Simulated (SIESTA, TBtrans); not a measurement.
# 1 layer of NaCl(001) between Na(100) leads: electron transport, first of a series

Aim: the trend of the conductance over a series that starts from 1 layer of NaCl(001) between Na(100) leads. The current runs along the third cell vector; the first and last atoms are layers of the leads.

Calculated with SIESTA 5.4.2 and TBtrans 5.4.2; LDA, numerical atomic orbitals (DZP), PseudoDojo norm-conserving files converted to PSML; Green functions with half-infinite leads, in the first sound run; inputs show where later runs differ.

## (1) The starting structure

The cell holds 15 atoms: 14 Na and 1 Cl. Cell: a = 4.200 Å, b = 4.200 Å, c = 30.800 Å, α = 90.0°, β = 90.0°, γ = 90.0°. Regions: left electrode layer, 4 atoms (4 Na); scattering region, 7 atoms (6 Na and 1 Cl); right electrode layer, 4 atoms (4 Na). The structure's axis is c.

Coordinates:

```cif
data_structure
_symmetry_space_group_name_H-M 'P 1'
_symmetry_Int_Tables_number 1
_cell_length_a 4.2000
_cell_length_b 4.2000
_cell_length_c 30.8000
_cell_angle_alpha 90.000
_cell_angle_beta 90.000
_cell_angle_gamma 90.000
_cell_volume 543.31
loop_
_atom_site_label
_atom_site_type_symbol
_atom_site_fract_x
_atom_site_fract_y
_atom_site_fract_z
_atom_site_occupancy
Na1 Na 0.00000 0.00000 0.03409 1
Na2 Na 0.50000 0.50000 0.10227 1
Na3 Na 0.00000 0.00000 0.17045 1
Na4 Na 0.50000 0.50000 0.23864 1
Na5 Na 0.00000 0.00000 0.30682 1
Na6 Na 0.50000 0.50000 0.37500 1
Cl7 Cl 0.50000 0.50000 0.46591 1
Na8 Na 0.00000 0.00000 0.46591 1
Na9 Na 0.50000 0.50000 0.55682 1
Na10 Na 0.00000 0.00000 0.62500 1
Na11 Na 0.50000 0.50000 0.69318 1
Na12 Na 0.00000 0.00000 0.76136 1
Na13 Na 0.50000 0.50000 0.82955 1
Na14 Na 0.00000 0.00000 0.89773 1
Na15 Na 0.50000 0.50000 0.96591 1
```

## (2) One principal layer of the lead

First the electrode alone: a periodic run of one principal layer, saved for the self-energies. Its Fermi level is the reference for all that follows.

The input, ELEC.fdf:

```
SystemLabel ELEC
NumberOfAtoms 4
NumberOfSpecies 2
%block ChemicalSpeciesLabel
  1 11 Na
  2 17 Cl
%endblock ChemicalSpeciesLabel
LatticeConstant 1.0 Ang
%block LatticeVectors
  4.200000 0.000000 0.000000
  0.000000 4.200000 0.000000
  0.000000 0.000000 8.400000
%endblock LatticeVectors
AtomicCoordinatesFormat Ang
%block AtomicCoordinatesAndAtomicSpecies
  0.000000 0.000000 1.050000 1
  2.100000 2.100000 3.150000 1
  0.000000 0.000000 5.250000 1
  2.100000 2.100000 7.350000 1
%endblock AtomicCoordinatesAndAtomicSpecies
XC.Functional LDA
XC.Authors PW92
PAO.BasisSize DZP
PAO.EnergyShift 0.01 Ry
PAO.SplitNorm 0.15
Mesh.Cutoff 300 Ry
ElectronicTemperature 300 K
Spin non-polarized
MaxSCFIterations 200
SCF.MustConverge true
SCF.DM.Tolerance 0.0001
SCF.H.Tolerance 0.001 eV
SCF.Mixer.Method Pulay
SCF.Mixer.Weight 0.05
SCF.Mixer.History 10
WriteMullikenPop 1
%block kgrid.MonkhorstPack
  6 0 0 0.0
  0 6 0 0.0
  0 0 12 0.0
%endblock kgrid.MonkhorstPack
Diag.ParallelOverK true
TS.HS.Save true
TS.DE.Save true
```

Launch:

```
$ OMP_NUM_THREADS=1 mpirun -n 4 siesta ELEC.fdf > s0.lead.out
```

Log:

```text
[set-up: chosen lines alone; mixer, timer, moment and ruler lines and repeats of a warning are left out throughout]
                           *  WELCOME TO SIESTA  *
reinit: Reading from file ELEC.fdf
reinit: System Label: ELEC
Semicore shell(s) with  8 electrons included in the valence for Na
%block PAO.Basis                 # Define Basis set
# WARNING: This information might be incomplete!
Na                    4                    # Species label, number of l-shells
 n=2   0   1                         # n, l, Nzeta
   2.620
   1.000
 n=3   0   2                         # n, l, Nzeta
   8.738      6.595
   1.000      1.000
 n=2   1   1                         # n, l, Nzeta
   3.009
   1.000
 n=3   1   1                         # n, l, Nzeta
   8.738
   1.000
Cl                    2                    # Species label, number of l-shells
 n=3   0   2                         # n, l, Nzeta
   4.131      2.830
   1.000      1.000
 n=3   1   2 P   1                   # n, l, Nzeta, Polarization, NzetaPol
   5.047      3.494
   1.000      1.000
%endblock PAO.Basis
siesta: System type = bulk
initatomlists: Number of atoms, orbitals, and projectors:      4    36    32
redata: Spin configuration                          = none
redata: Mesh Cutoff                                 =   300.0000 Ry
redata: Max. number of SCF Iter                     =      200
Total number of electrons:    36.000000
siesta: k-grid: Number of k-points = 240
Attempting to read DM from file... Failed...
InitMesh: MESH = 48 x 48 x 90 = 207360
InitMesh: Mesh cutoff (required, used) =   300.000   317.270 Ry
[...]
iscf     Eharris(eV)        E_KS(eV)     FreeEng(eV)     dDmax    Ef(eV) dHmax(eV)
   scf:    1    -4962.866870    -4962.051254    -4962.055123  0.502167 -3.250649  2.366870
   scf:    2    -4962.073540    -4962.062426    -4962.066294  0.003683 -3.257032  2.224836
   scf:    3    -4962.212432    -4962.143693    -4962.147540  0.054908 -3.355163  0.023506
   scf:    4    -4962.141525    -4962.142696    -4962.146540  0.006699 -3.369436  0.254835
   scf:    5    -4962.144556    -4962.143701    -4962.147548  0.006026 -3.359759  0.001482
mix: Pulay -- inversion failed, > SVD [rank/size] 2 / 4
   scf:    6    -4962.143701    -4962.143701    -4962.147548  0.000035 -3.359702  0.000018
SCF Convergence by DM+H criterion
max |DM_out - DM_in|         :     0.0000350254
max |H_out - H_in|      (eV) :     0.0000175875
SCF cycle converged after 6 iterations
[...]
siesta: E_KS(eV) =            -4962.1437
[...]
Max    0.001965    constrained
[...]
siesta: Final energy (eV):
siesta:  Band Struct. =   -1144.807193
siesta:       Kinetic =    3015.440858
siesta:       Hartree =    2201.374491
siesta:         Edftu =       0.000000
siesta:       Eso     =       0.000000
siesta:    Ext. field =       0.000000
siesta:         Exch. =    -658.952944
siesta:         Corr. =     -64.271491
siesta:     Bulk bias =       0.000000
siesta:   Exch.-corr. =    -723.224434
siesta:  Ion-electron =   -7612.406717
siesta:       Ion-ion =   -1843.327899
siesta:       Ekinion =       0.000000
siesta: D3 dispersion =       0.000000
siesta:         Total =   -4962.143701
siesta:         Fermi =      -3.359702
[...]
WARNING: BASIS_ENTHALPY and BASIS_HARRIS_ENTHALPY files are deprecated. They will be removed in future releases.
[...]
Mulliken Atomic Populations:
Atom #   charge [q] valence [e]  Species
     1    -0.000000    9.000000  Na
     2    -0.000000    9.000000  Na
     3     0.000000    9.000000  Na
     4     0.000000    9.000000  Na
--------------------
 Total    -0.000000
[...]
Job completed
Job completed
```

Elapsed: 3 s, on 4 MPI ranks of Arm Neoverse V2, shared host; peak memory 0.73 GiB.

Numbers from this step:

```
free energy                                    : -4962.1475 eV
Fermi energy                                   : -3.360 eV
orbitals                                       : 36
largest coupling past the next principal layer : 0 eV
```

SIESTA lists orbital radii in bohr. The longest on the lead's atoms, 8.74 bohr, is 4.62 Å, so two such orbitals overlap up to 9.25 Å; the nearest atoms of layers two apart are 10.91 Å apart. The projectors of the pseudopotentials let the Hamiltonian reach a little farther than the overlap.

The open system couples each principal layer to its neighbours alone. The stored Hamiltonian has no element past the next layer.

## (3) The junction at zero bias, 15 atoms, case layers 1

This step: LDA, numerical atomic orbitals (DZP), PseudoDojo norm-conserving files converted to PSML; periodic run of the junction (SIESTA 5.4.2).

The junction runs as a periodic cell, and its Hamiltonian is saved for the transmission.

The input, DEV.fdf:

```
SystemLabel DEV
NumberOfAtoms 15
NumberOfSpecies 2
%block ChemicalSpeciesLabel
  1 11 Na
  2 17 Cl
%endblock ChemicalSpeciesLabel
LatticeConstant 1.0 Ang
%block LatticeVectors
  4.200000 0.000000 0.000000
  0.000000 4.200000 0.000000
  0.000000 0.000000 30.800000
%endblock LatticeVectors
AtomicCoordinatesFormat Ang
%block AtomicCoordinatesAndAtomicSpecies
  0.000000 0.000000 1.050000 1
  2.100000 2.100000 3.150000 1
  0.000000 0.000000 5.250000 1
  2.100000 2.100000 7.350000 1
  0.000000 0.000000 9.450000 1
  2.100000 2.100000 11.550000 1
  2.100000 2.100000 14.350000 2
  0.000000 0.000000 14.350000 1
  2.100000 2.100000 17.150000 1
  0.000000 0.000000 19.250000 1
  2.100000 2.100000 21.350000 1
  0.000000 0.000000 23.450000 1
  2.100000 2.100000 25.550000 1
  0.000000 0.000000 27.650000 1
  2.100000 2.100000 29.750000 1
%endblock AtomicCoordinatesAndAtomicSpecies
XC.Functional LDA
XC.Authors PW92
PAO.BasisSize DZP
PAO.EnergyShift 0.01 Ry
PAO.SplitNorm 0.15
Mesh.Cutoff 300 Ry
ElectronicTemperature 300 K
Spin non-polarized
MaxSCFIterations 200
SCF.MustConverge true
SCF.DM.Tolerance 0.0001
SCF.H.Tolerance 0.001 eV
SCF.Mixer.Method Pulay
SCF.Mixer.Weight 0.05
SCF.Mixer.History 10
WriteMullikenPop 1
%block kgrid.MonkhorstPack
  6 0 0 0.0
  0 6 0 0.0
  0 0 2 0.0
%endblock kgrid.MonkhorstPack
%block TS.Elecs
  Left
  Right
%endblock TS.Elecs
%block TS.Elec.Left
  HS ELEC.TSHS
  DM-init bulk
  chemical-potential Left
  semi-inf-direction -A3
  electrode-position 1
  bulk true
  Eta 0.0001 eV
  Out-of-core true
  tbt.Out-of-core false
%endblock TS.Elec.Left
%block TS.Elec.Right
  HS ELEC.TSHS
  DM-init bulk
  chemical-potential Right
  semi-inf-direction +A3
  electrode-position end -1
  bulk true
  Eta 0.0001 eV
  Out-of-core true
  tbt.Out-of-core false
%endblock TS.Elec.Right
%block TS.ChemPots
  Left
  Right
%endblock TS.ChemPots
%block TS.ChemPot.Left
  mu V/2
  contour.eq
    begin
      C-Left
      T-Left
    end
%endblock TS.ChemPot.Left
%block TS.Contour.C-Left
  part circle
  from -80.0 eV + V/2 to -10 kT + V/2
  points 40
  method g-legendre
%endblock TS.Contour.C-Left
%block TS.Contour.T-Left
  part tail
  from prev to inf
  points 10
  method g-fermi
%endblock TS.Contour.T-Left
%block TS.ChemPot.Right
  mu -V/2
  contour.eq
    begin
      C-Right
      T-Right
    end
%endblock TS.ChemPot.Right
%block TS.Contour.C-Right
  part circle
  from -80.0 eV - V/2 to -10 kT - V/2
  points 40
  method g-legendre
%endblock TS.Contour.C-Right
%block TS.Contour.T-Right
  part tail
  from prev to inf
  points 10
  method g-fermi
%endblock TS.Contour.T-Right
TS.Elecs.Neglect.Principal true
TS.Contours.Eq.Pole 2.5 eV
%block TS.Contours.nEq
  neq
%endblock TS.Contours.nEq
%block TS.Contour.nEq.neq
  part line
  from -|V|/2 - 5 kT to |V|/2 + 5 kT
  delta 0.02 eV
  method mid-rule
%endblock TS.Contour.nEq.neq
Diag.ParallelOverK true
SaveElectrostaticPotential true
DM.UseSaveDM true
SolutionMethod diagon
TS.HS.Save true
```

Launch:

```
$ OMP_NUM_THREADS=1 mpirun -n 4 siesta DEV.fdf > s0.scf0.out
```

Log:

```text
[set-up: chosen lines alone; mixer, timer, moment and ruler lines and repeats of a warning are left out throughout]
                           *  WELCOME TO SIESTA  *
reinit: Reading from file DEV.fdf
reinit: System Label: DEV
Semicore shell(s) with  8 electrons included in the valence for Na
# WARNING: This information might be incomplete!
siesta: System type = bulk
initatomlists: Number of atoms, orbitals, and projectors:     15   139   130
redata: Spin configuration                          = none
redata: Mesh Cutoff                                 =   300.0000 Ry
redata: Max. number of SCF Iter                     =      200
Total number of electrons:   133.000000
siesta: k-grid: Number of k-points = 46
Attempting to read DM from file... Failed...
InitMesh: MESH = 48 x 48 x 324 = 746496
InitMesh: Mesh cutoff (required, used) =   300.000   305.837 Ry
[...]
iscf     Eharris(eV)        E_KS(eV)     FreeEng(eV)     dDmax    Ef(eV) dHmax(eV)
   scf:    1   -17819.310608   -17815.066524   -17815.081049  0.569983 -3.225410  9.729496
   scf:    2   -17807.347702   -17813.981793   -17813.999387  0.082371 -3.217951 11.192641
   scf:    3   -17815.727029   -17816.125820   -17816.142452  0.049542 -3.212006  4.370888
   scf:    4   -17816.265269   -17816.219010   -17816.235984  0.010394 -3.212787  2.674533
   scf:    5   -17816.558043   -17816.429165   -17816.446194  0.061032 -3.267625  1.017564
   scf:    6   -17816.391778   -17816.434879   -17816.452171  0.013450 -3.281173  1.095091
   scf:    7   -17816.463471   -17816.450968   -17816.468145  0.004218 -3.282703  0.727788
   scf:    8   -17816.407845   -17816.451815   -17816.468649  0.015127 -3.288345  0.841632
   scf:    9   -17816.461132   -17816.458793   -17816.475664  0.004298 -3.286601  0.517748
   scf:   10   -17816.449350   -17816.463099   -17816.480034  0.005519 -3.291208  0.294023
   scf:   11   -17816.464492   -17816.464246   -17816.481223  0.002301 -3.288849  0.237660
   scf:   12   -17816.463803   -17816.465843   -17816.482770  0.002125 -3.288386  0.099279
   scf:   13   -17816.466041   -17816.466158   -17816.483099  0.000822 -3.288928  0.026628
   scf:   14   -17816.466180   -17816.466176   -17816.483113  0.000260 -3.289191  0.004021
   scf:   15   -17816.466179   -17816.466178   -17816.483114  0.000069 -3.289313  0.001161
   scf:   16   -17816.466177   -17816.466177   -17816.483114  0.000035 -3.289358  0.000861
SCF Convergence by DM+H criterion
max |DM_out - DM_in|         :     0.0000346421
max |H_out - H_in|      (eV) :     0.0008611969
SCF cycle converged after 16 iterations
[...]
siesta: E_KS(eV) =           -17816.4662
[...]
Max    0.054601    constrained
[...]
siesta: Final energy (eV):
siesta:  Band Struct. =   -4092.623402
siesta:       Kinetic =   10705.703345
siesta:       Hartree =    7837.385668
siesta:         Edftu =       0.000000
siesta:       Eso     =       0.000000
siesta:    Ext. field =       0.000000
siesta:         Exch. =   -2414.431930
siesta:         Corr. =    -238.872973
siesta:     Bulk bias =       0.000000
siesta:   Exch.-corr. =   -2653.304904
siesta:  Ion-electron =  -27038.011270
siesta:       Ion-ion =   -6668.239016
siesta:       Ekinion =       0.000000
siesta: D3 dispersion =       0.000000
siesta:         Total =  -17816.466177
siesta:         Fermi =      -3.289358
siesta: Atomic forces (eV/Ang):
siesta:      1   -0.000000    0.000000    0.018426
siesta:      2   -0.000000    0.000000   -0.004877
siesta:      3   -0.000000   -0.000000   -0.027718
siesta:      4   -0.000000   -0.000000    0.014742
siesta:      5   -0.000000    0.000000    0.008472
siesta:      6   -0.000000   -0.000000    0.053386
siesta:      7   -0.000000   -0.000000    0.003330
siesta:      8   -0.000000    0.000000   -0.000188
siesta:      9   -0.000000   -0.000000   -0.054601
siesta:     10   -0.000000   -0.000000   -0.009852
siesta:     11   -0.000000   -0.000000   -0.015329
siesta:     12   -0.000000    0.000000    0.027686
siesta:     13   -0.000000   -0.000000    0.005778
siesta:     14   -0.000000    0.000000   -0.016700
siesta:     15   -0.000000    0.000000    0.000044
siesta: ----------------------------------------
siesta:    Tot   -0.000000   -0.000000    0.002599
[...]
WARNING: BASIS_ENTHALPY and BASIS_HARRIS_ENTHALPY files are deprecated. They will be removed in future releases.
[...]
Mulliken Atomic Populations:
Atom #   charge [q] valence [e]  Species
     1     0.004586    8.995414  Na
     2    -0.005045    9.005045  Na
     3     0.001207    8.998793  Na
     4     0.001405    8.998595  Na
     5     0.017083    8.982917  Na
     6    -0.054502    9.054502  Na
     7     0.006599    6.993401  Cl
     8     0.068111    8.931889  Na
     9    -0.054511    9.054511  Na
    10     0.017105    8.982895  Na
    11     0.001379    8.998621  Na
    12     0.001225    8.998775  Na
    13    -0.005048    9.005048  Na
    14     0.004586    8.995414  Na
    15    -0.004181    9.004181  Na
--------------------
 Total    -0.000000
[...]
Job completed
Job completed
```

The job ended after 13 s (4 MPI ranks; peak memory 0.93 GiB).

Numbers from this step:

* free energy: -17816.4831 eV
* Fermi energy: -3.289 eV
* orbitals: 139
* lead step: 0.02358 eV

This run is periodic; the leads' self-energies come in only at the next step. Counted from each run's Fermi level, the end layer's on-site energies lie 0.024 eV from those of the bulk electrode, a small step on average.

[end of part 1 of 4]

[Logs are printed without paths, hosts, clocks, repeated set-up lines and the standing remarks that a program may print on its own settings, such as how far it seeks lower states.]

[Hosts, paths, dates, database ids (printed as entryN), source tags and the programs' standing remarks are cut or masked in the printed files.]

[The hand estimate by Mott's formula is printed only where it lies within 25 % of the full integral.]
